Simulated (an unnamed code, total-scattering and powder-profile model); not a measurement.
## A powder scan of BaTi2Ga2

Simulated profile: kinematic lines, pseudo-Voigt shape with a Gaussian part from the instrument and a Lorentzian part 0.9λ/(D cos θ) + 4ε tan θ from the sample; no absorption or asymmetry.

Set-up: Cu Kα1+Kα2 X-rays, λ = 1.5406 Å (Kα1); 5° to 75° in steps of 0.013°; instrument width H² = U tan²θ + V tan θ + W with U = 0.0188, V = -0.00231, W = 0.00757 deg²; strongest peak 3000 counts, Poisson noise, background 5 % of it at low angle. The phase is pure BaTi2Ga2. A made-up structure: cell and coordinates come from a PBE relaxation of a made-up starting structure. Peaks picked from the smoothed scan:

```csv
2θ (°),height,FWHM (°)
16.349,5.1,0.181
20.089,19.6,0.207
26.020,5.6,0.214
30.878,100.0,0.219
33.050,10.3,0.213
37.134,36.4,0.241
40.792,1.5,0.298
42.566,6.7,0.263
45.847,2.9,0.273
49.023,20.6,0.280
50.533,10.0,0.271
53.498,10.5,0.295
57.669,15.2,0.324
60.386,2.5,0.261
63.059,13.4,0.328
64.331,4.2,0.346
70.636,1.5,0.333
```

Picked widths are read at half the prominence, so those of peaks with close neighbours or at the end of the range are artefacts. Each line has a Kα2 partner, which isn't picked apart here.

**Task.** Index the well-separated peaks and refine the cell.

On tetragonal axes (1/d² = (h² + k²)/a² + l²/c²) the peaks free of neighbours at other d are 16.349° = 002, 20.089° = 101, 26.020° = 110, 33.050° = 004, 37.134° = 200, 40.792° = 202, 45.847° = 105, 49.023° = 213, 50.533° = 204, 53.498° = 220. Least squares on the picked positions gives a = 4.8402 Å, c = 10.8340 Å, r.m.s. 0.0080° in 2θ. The other picked peaks are weak, overlap or lie at the end of the range, and are left out of the fit. Where Kα1 and Kα2 aren't resolved the maximum lies above the Kα1 position, which biases the cell low.

The simulation used a = 4.8418 Å, c = 10.8400 Å in I4/mmm, with crystallites of 60 nm; 29 lines above 0.2 % of the strongest lie in the range and 17 maxima were picked. The fitted edges miss the true ones by up to 0.0059 Å.

All indices obey h+k+l=2n, so the lattice is body-centred (I). The space group sets no further condition on zones or rows. Absences alone leave I4, I-4, I4/m, I422, I4mm, I-4m2, I-42m and I4/mmm; intensities must choose among them.

Cost of the run (unnamed code, cell relaxation, PBE, BaTi2Ga2, 5 atoms, k-mesh 9×9×9, cutoff 420 eV): 43 s of wall time on 4 threads of Intel Xeon Platinum 8488C (Sapphire Rapids), shared host.

[Logs are printed without paths, hosts, clocks, repeated set-up lines and the standing remarks that a program may print on its own settings, such as how far it seeks lower states.]

[A formula made up here can match a known compound.]
